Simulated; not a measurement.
# linear Zr chain, moments started antiparallel: period, moment and channels by functional, part 2 of 2

Wanted: the relaxed geometry and the open channels of the linear Zr chain, moments started antiparallel, by several methods.

DFT PBE, plane waves, PAW; relaxation of a chain's period (the session's first sound run).

So far, conductance of the lead as this run defines it (G₀): step 3 (the wire at its relaxed period, level PBE, cutoff 420 eV) 5.12; step 5 (the perfect wire, level r2SCAN, cutoff 500 eV) 2.96; step 7 (the wire at its relaxed period, level RPBE, cutoff 420 eV) 5.02. Also absolute moment (μB): step 4 (the relaxed wire, cutoff 500 eV) 0.506; step 5 1.18.

In doubt: too few empty bands were carried (step 8), so the values of those runs are not to be relied on; warnings of the run leave room for a lower electronic state (steps 2, 6), so energies may not be the lowest and differences between runs may mislead.

**8. Relaxation of atoms and period**

This step: DFT LDA, plane waves, PAW; relaxation of a chain's period.

The relaxation is repeated under another functional. LDA has no gradient terms and tends to overbind, so it marks the short end of the likely bond lengths.

Contents of input.yaml:

```yaml
crystal:
  lattice:
    - [7.5, 0.0, 0.0]
    - [0.0, 7.5, 0.0]
    - [0.0, 0.0, 6.65]
  atoms:
    - { symbol: Zr, position: [0.5, 0.5, 0.0], spin: 1.0 }
    - { symbol: Zr, position: [0.5, 0.5, 0.5], spin: -1.0 }
magnetization:
  spin_polarized: true
kpoints:
  mp_grid: { grid: [1, 1, 13] }
scf:
  occupations: { method: fermi_dirac, width: 0.05 }
hamiltonian:
  xc: lda
relax:
  cell: { fix: [a, b, alpha, beta, gamma] }
  max_steps: 60
```

Launch:

```sh
$ dft run input.yaml --threads 4 --pin off --max-ram 8192MiB --backend cpu --events-out ev --progress --plain --runs-dir out
```

The job ended after 18 s (4 threads of Arm Neoverse V2, shared host; peak memory 0.6 GiB).

Step by step:

| step | energy less that of the first step (eV) | largest force component (eV/Å) | pressure (GPa) | volume (Å³) |
| --- | --- | --- | --- | --- |
| 1 | 0.0000 | 0.0000 | -1.98 | 374.06 |
| 2 | -0.7383 | 0.0000 | -1.37 | 355.83 |
| 3 | -1.3213 | 0.0000 | -2.22 | 337.59 |
| 4 | -1.9482 | 0.0000 | -2.04 | 319.36 |
| 5 | -2.4624 | 0.0000 | -1.58 | 301.12 |
| 6 | -2.7522 | 0.0000 | -0.71 | 282.88 |
| 7 | -2.7709 | 0.0000 | -0.37 | 277.73 |
| 8* | -2.7438 | 0.0000 | -0.35 | 277.73 |
| 9 | -2.7439 | 0.0000 | -0.36 | 277.95 |
| 10* | -2.7439 | 0.0000 | -0.36 | 277.95 |

Relaxation steps marked * repeat the geometry before them on a plane-wave basis chosen anew for their cell, so energy and pressure can jump there.

The run keeps the 16 symmetry operations that it works with, so distortions that break them were not tested.

| cell as run | before | after | change |
| --- | --- | --- | --- |
| c (Å) | 6.650 | 4.941 | -25.7 % |

The relaxed structure:

```cif
data_structure
_symmetry_space_group_name_H-M 'P 1'
_symmetry_Int_Tables_number 1
_cell_length_a 7.5000
_cell_length_b 7.5000
_cell_length_c 4.9414
_cell_angle_alpha 90.000
_cell_angle_beta 90.000
_cell_angle_gamma 90.000
_cell_volume 277.95
loop_
_atom_site_label
_atom_site_type_symbol
_atom_site_fract_x
_atom_site_fract_y
_atom_site_fract_z
_atom_site_occupancy
Zr1 Zr 0.50000 0.50000 0.00000 1
Zr2 Zr 0.50000 0.50000 0.50000 1
```

The cell's length comes to 4.941 Å, -2.9 % against the first run, with no moment. The two atoms stand evenly on a line, so the true period is half of it. That is -26 % against the start, more than a small adjustment.

The cell shrank by 25.7 % in its periodic edges.

**9. The wire at its relaxed period, level LDA, cutoff 420 eV**

This step: DFT LDA, plane waves, PAW; channels and complex bands of a perfect chain.

The channels are counted again under LDA, at the period that it gave.

Contents of input.yaml:

```yaml
crystal:
  lattice:
    - [7.5, 0.0, 0.0]
    - [0.0, 7.5, 0.0]
    - [0.0, 0.0, 4.9413544002]
  atoms:
    - { symbol: Zr, position: [0.5, 0.5, 0.0] }
    - { symbol: Zr, position: [0.5, 0.5, 0.5] }
kpoints:
  mp_grid: { grid: [1, 1, 17] }
  band_path: { path: ["Γ", Z], npoints: 60 }
scf:
  occupations: { method: fermi_dirac, width: 0.05 }
hamiltonian:
  xc: lda
output:
  transmission:
    e_range: [-2, 2]
    de: 0.035
    kmesh: [1, 1]
    reduced_basis: true
    leads: [[0, 0]]
  dos: { projected: true, e_range: [-6, 4] }
```

It took 15 s on 4 threads; peak memory 0.58 GiB.

The open channels of the lead, one spin by energy, zero at the Fermi level:

energy (eV), open channels of the lead, one spin and a bar from the least value:
```
   -2.000       1.00 
   -1.790       3.00 ############
   -1.615       3.00 ############
   -1.405       3.00 ############
   -1.195       4.00 ##################
   -0.985       4.00 ##################
   -0.810       4.00 ##################
   -0.600       4.00 ##################
   -0.390       4.00 ##################
   -0.215       4.00 ##################
   -0.005       6.00 ##############################
    0.205       6.00 ##############################
    0.415       6.00 ##############################
    0.590       6.00 ##############################
    0.800       6.00 ##############################
    1.010       6.00 ##############################
    1.185       6.00 ##############################
    1.395       6.00 ##############################
    1.605       6.00 ##############################
    1.815       4.00 ##################
```

At the computed energy nearest the Fermi level there are 6 channels a spin, and the thermal average gives 5.62 G₀.

**10. Comparing the runs**

Times are for 4 threads of Arm Neoverse V2, shared host. The series side by side:

| no. | level | conductance of the lead as this run defines it (G₀) | absolute moment (μB) | time | memory (GiB) |
| --- | --- | --- | --- | --- | --- |
| 1 | PBE | 5.122 | 0 | 18 s | 0.6 |
| 2 | r2SCAN | 2.961 | 1.184 | 3.4 min | 1.1 |
| 3 | RPBE | 5.024 | 0 | 18 s | 0.62 |
| 4 | LDA | 5.615 | 0 | 15 s | 0.58 |

**11. The relaxed wire, cutoff 897.976 eV**

This step: DFT PBE, plane waves, norm-conserving; relaxation of a chain's period.

The same functional on other atomic datasets tests how far the result hangs on the treatment of the cores. Against the first PBE run of this kind, the cutoff is 897.976 eV against 420.

Contents of input.yaml:

```yaml
crystal:
  lattice:
    - [7.5, 0.0, 0.0]
    - [0.0, 7.5, 0.0]
    - [0.0, 0.0, 6.65]
  atoms:
    - { symbol: Zr, position: [0.5, 0.5, 0.0], spin: 1.0 }
    - { symbol: Zr, position: [0.5, 0.5, 0.5], spin: -1.0 }
magnetization:
  spin_polarized: true
kpoints:
  mp_grid: { grid: [1, 1, 13] }
scf:
  occupations: { method: fermi_dirac, width: 0.05 }
hamiltonian:
  xc: pbe
  pseudopotentials: { kind: nc, accuracy: standard }
relax:
  cell: { fix: [a, b, alpha, beta, gamma] }
  max_steps: 60
```

It took 32 s on 4 threads; peak memory 1.2 GiB; 2.1 min of CPU time.

The cell's length comes to 5.090 Å, +0.0 % against the first run, with no moment. The two atoms stand evenly on a line, so the true period is half of it. That is -23 % against the start, more than a small adjustment.

**12. Relaxation of atoms and period**

This step: DFT PBE, plane waves, PAW; relaxation of a chain's period.

No moment formed, so a run without spin should agree; this checks it and saves time.

input.yaml, the sections that differ from step 11:

```yaml
crystal:
  lattice:
    - [7.5, 0.0, 0.0]
    - [0.0, 7.5, 0.0]
    - [0.0, 0.0, 6.65]
  atoms:
    - { symbol: Zr, position: [0.5, 0.5, 0.0] }
    - { symbol: Zr, position: [0.5, 0.5, 0.5] }
hamiltonian:
  xc: pbe
# kpoints, scf, relax: as in step 11
# magnetization: removed
```

Wall time 5.9 s (4 threads); peak memory 0.57 GiB.

The cell's length comes to 5.086 Å, -0.1 % against the first run, with spin left out. The two atoms stand evenly on a line, so the true period is half of it. That is -24 % against the start, more than a small adjustment.

**13. Comparing the runs**

Times are for 4 threads of Arm Neoverse V2, shared host. The runs compared:

| no. | level | cell length along the wire (Å) | absolute moment (μB) | time | memory (GiB) |
| --- | --- | --- | --- | --- | --- |
| 1 | PBE | 5.089 | 0 | 22 s | 0.64 |
| 2 | r2SCAN | 5.071 | 0.5057 | 64 s | 1.4 |
| 3 | RPBE | 5.138 | 0 | 23 s | 0.65 |
| 4 | LDA | 4.941 | 0 | 18 s | 0.6 |
| 5 | PBE, NC files | 5.090 | 0 | 32 s | 1.2 |
| 6 | PBE, no spin | 5.086 | 0 | 5.9 s | 0.57 |

**14. Two-component spinors**

This step: DFT PBE, plane waves, fully relativistic PAW; channels of a perfect chain with spin-orbit coupling.

Spin-orbit coupling mixes the spins and splits bands that cross or touch without it, so it can open or close channels. Fully relativistic datasets take the place of the scalar ones. The window is narrow, since spinor matrices are twice as large.

Contents of input.yaml:

```yaml
crystal:
  lattice:
    - [7.5, 0.0, 0.0]
    - [0.0, 7.5, 0.0]
    - [0.0, 0.0, 5.0887325691]
  atoms:
    - { symbol: Zr, position: [0.5, 0.5, 0.0] }
    - { symbol: Zr, position: [0.5, 0.5, 0.5] }
kpoints:
  mp_grid: { grid: [1, 1, 16] }
  band_path: { path: ["Γ", Z], npoints: 60 }
scf:
  occupations: { method: fermi_dirac, width: 0.05 }
hamiltonian:
  xc: pbe
  pseudopotentials: { kind: paw_fr }
output:
  transmission:
    e_range: [-0.42, 0.42]
    de: 0.035
    kmesh: [1, 1]
    reduced_basis: false
    leads: [[0, 0]]
magnetization:
  noncollinear: true
  spin_orbit: true
```

It took 9.8 min on 4 threads; peak memory 5.4 GiB; 33 min of CPU time.

Numbers from this step:

- energy at zero smearing: -8362.0362 eV
- conductance of the lead as this run defines it: 4.727 G₀
- channels at the energy nearest the Fermi level, both spins: 10

Table of open channels of the lead, both spins by energy, zero at the Fermi level:

| energy (eV) | open channels of the lead, both spins |
| --- | --- |
| -0.420 | 8 |
| -0.385 | 8 |
| -0.350 | 8 |
| -0.315 | 8 |
| -0.280 | 8 |
| -0.245 | 8 |
| -0.210 | 8 |
| -0.175 | 8 |
| -0.140 | 8 |
| -0.105 | 6 |
| -0.070 | 6 |
| -0.035 | 10 |
| 0.000 | 10 |
| 0.035 | 10 |
| 0.070 | 12 |
| 0.105 | 12 |
| 0.140 | 12 |
| 0.175 | 12 |
| 0.210 | 12 |
| 0.245 | 12 |
| 0.280 | 12 |
| 0.315 | 12 |
| 0.350 | 12 |
| 0.385 | 12 |
| 0.420 | 12 |

The slowest values at each energy, most degenerate partners merged, listed up to 1.5 1/Å. Table of Im kz of the slowest decaying states by energy, zero at the Fermi level:

| energy (eV) | decay 1 (Å⁻¹) | decay 2 (Å⁻¹) | decay 3 (Å⁻¹) | decay 4 (Å⁻¹) |
| --- | --- | --- | --- | --- |
| -0.420 | 0.336 | 0.426 | 0.884 | 0.895 |
| -0.385 | 0.316 | 0.411 | 0.878 | 0.890 |
| -0.350 | 0.295 | 0.394 | 0.873 | 0.884 |
| -0.315 | 0.272 | 0.378 | 0.867 | 0.879 |
| -0.280 | 0.247 | 0.360 | 0.861 | 0.873 |
| -0.245 | 0.219 | 0.341 | 0.855 | 0.867 |
| -0.210 | 0.187 | 0.321 | 0.849 | 0.861 |
| -0.175 | 0.148 | 0.300 | 0.843 | 0.855 |
| -0.140 | 0.0922 | 0.277 | 0.837 | 0.850 |
| -0.105 | 0.00514 | 0.252 | 0.831 | 0.844 |
| -0.070 | 0.008 | 0.223 | 0.825 | 0.838 |
| -0.035 | 0.191 | 0.819 | 0.831 | 0.976 |
| 0.000 | 0.151 | 0.812 | 0.825 | 0.971 |
| 0.035 | 0.0956 | 0.806 | 0.819 | 0.966 |
| 0.070 | 0.800 | 0.813 | 0.961 | 1.13 |
| 0.105 | 0.793 | 0.807 | 0.957 | 1.13 |
| 0.140 | 0.786 | 0.800 | 0.952 | 1.12 |
| 0.175 | 0.780 | 0.794 | 0.947 | 1.12 |
| 0.210 | 0.773 | 0.787 | 0.942 | 1.11 |
| 0.245 | 0.766 | 0.781 | 0.937 | 1.11 |
| 0.280 | 0.759 | 0.774 | 0.932 | 1.10 |
| 0.315 | 0.752 | 0.767 | 0.926 | 1.10 |
| 0.350 | 0.745 | 0.760 | 0.921 | 1.10 |
| 0.385 | 0.738 | 0.753 | 0.916 | 1.09 |
| 0.420 | 0.731 | 0.746 | 0.911 | 1.09 |

The electronic bands at the labelled points (eV, zero at the Fermi level):

| point | band 21 | band 22 | band 23 | band 24 | band 25 | band 26 | band 27 | band 28 |
| --- | --- | --- | --- | --- | --- | --- | --- | --- |
| Γ | -1.63 | -1.63 | -1.20 | -1.20 | -0.12 | -0.12 | 0.06 | 0.06 |
| halfway | -1.12 | -1.12 | -0.55 | -0.55 | 0.13 | 0.13 | 0.30 | 0.30 |
| Z | 0.13 | 0.13 | 0.13 | 0.13 | 0.21 | 0.21 | 0.21 | 0.21 |

At the computed energy nearest the Fermi level there are 10 spinor channels, and the thermal average gives 4.73 G₀.

Between step 3 and this run (PBE spin-orbit) the value for the conductance of the lead as this run defines it moves from 5.12 G₀ to 4.73 G₀ (-8 %).

**15. A varied input**

This step: DFT PBE, plane waves, PAW; channels and complex bands of a perfect chain; changed: scf.occupations.method = "cold", scf.occupations.width = 0.01.

The atoms of the run on the perfect lead (PBE) are kept and the input is varied, to see whether the result depends on it. The ELF is not written this time.

input.yaml, the sections that differ from step 14:

```yaml
scf:
  occupations: { method: cold, width: 0.01 }
hamiltonian:
  xc: pbe
output:
  transmission:
    e_range: [-2, 2]
    de: 0.035
    kmesh: [1, 1]
    reduced_basis: true
    leads: [[0, 0]]
  dos: { projected: true, e_range: [-6, 4] }
  write_potential: true
  write_density: true
  volumetric_format: npy
# crystal, kpoints: as in step 14
# magnetization: removed
```

The job ended after 17 s (4 threads; peak memory 0.61 GiB; 59 s of CPU time).

Numbers from this step:

```
energy at zero smearing                                  : -8360.3313 eV
channels at the energy nearest the Fermi level, one spin : 5
conductance of the lead as this run defines it           : 5.115 G₀
```

Table of open channels of the lead, one spin by energy, zero at the Fermi level:

energy (eV), open channels of the lead, one spin and a bar from the least value:
```
    -2.00       1.00 
    -1.90       1.00 
    -1.79       1.00 
    -1.69       1.00 
    -1.58       3.00 ############
    -1.48       3.00 ############
    -1.37       3.00 ############
    -1.23       3.00 ############
    -1.12       4.00 ##################
    -1.02       4.00 ##################
    -0.92       4.00 ##################
    -0.81       4.00 ##################
    -0.70       4.00 ##################
    -0.60       4.00 ##################
    -0.49       4.00 ##################
    -0.39       4.00 ##################
    -0.28       4.00 ##################
    -0.18       4.00 ##################
    -0.07       5.00 ########################
    -0.01       5.00 ########################
     0.07       6.00 ##############################
     0.17       6.00 ##############################
     0.28       6.00 ##############################
     0.38       6.00 ##############################
     0.48       6.00 ##############################
     0.59       6.00 ##############################
     0.69       6.00 ##############################
     0.80       6.00 ##############################
     0.91       6.00 ##############################
     1.01       6.00 ##############################
     1.11       6.00 ##############################
     1.22       6.00 ##############################
     1.36       6.00 ##############################
     1.47       6.00 ##############################
     1.57       4.00 ##################
     1.68       4.00 ##################
     1.78       4.00 ##################
     1.89       4.00 ##################
     1.99       4.00 ##################
```

It took 17 s against 18 s for the run it varies, and the conductance is 5.12 G₀ against 5.12 G₀.

The channels at the energy nearest the Fermi level, one spin and conductance of the lead as this run defines it stay within 0.2 % plus 0.001 of the run it varies.

**16. What came out**

```json
{"cell length, PBE": "5.089 Å", "cell length, r2SCAN": "5.071 Å", "cell length, RPBE": "5.138 Å", "cell length, LDA": "4.941 Å", "cell length, PBE, NC files": "5.090 Å", "cell length, PBE, no spin": "5.086 Å", "conductance, PBE": "5.12 G₀", "conductance, r2SCAN": "2.96 G₀", "absolute moment, r2SCAN": "1.18 μB", "conductance, RPBE": "5.02 G₀", "conductance, LDA": "5.62 G₀", "conductance, with spin-orbit coupling": "4.73 G₀"}
```

What this shows: Under PBE the cell's length is 5.09 Å, no moment survives, and it is a metal with 5 channels a spin next to the Fermi level, 5.12 G₀ at 300 K (2.96 to 5.62 over the functionals). The cell's length spans 4.0 % over the functionals, shortest under LDA and longest under RPBE. A perfect wire passes every open channel, so the conductance counts half a G₀ for each forward-moving state at the Fermi level, spin by spin; the value here is no such multiple, since a band edge lies within the thermal window. The functionals disagree on magnetism: the relaxation keeps a moment under r2SCAN (0.51 μB) and loses it under PBE, RPBE and LDA. At the relaxed period it is a straight line with bonds of 2.54 Å, as the straight start enforces by symmetry. Spin-orbit coupling moves the conductance from 5.12 G₀ to 4.73 G₀. Transport is coherent and elastic here: the atoms are frozen, so scattering by vibrations plays no part. No search over magnetic orders was made; another may lie lower. Conductances of a perfect chain off the multiples of half a G0 come from band edges within the thermal window; the square box also splits pairs of bands that an isolated chain keeps degenerate, which moves such edges.

[Logs are printed without paths, hosts, clocks, repeated set-up lines and the standing remarks that a program may print on its own settings, such as how far it seeks lower states.]

[Hosts, paths, dates, database ids (printed as entryN), source tags and the programs' standing remarks are cut or masked in the printed files.]
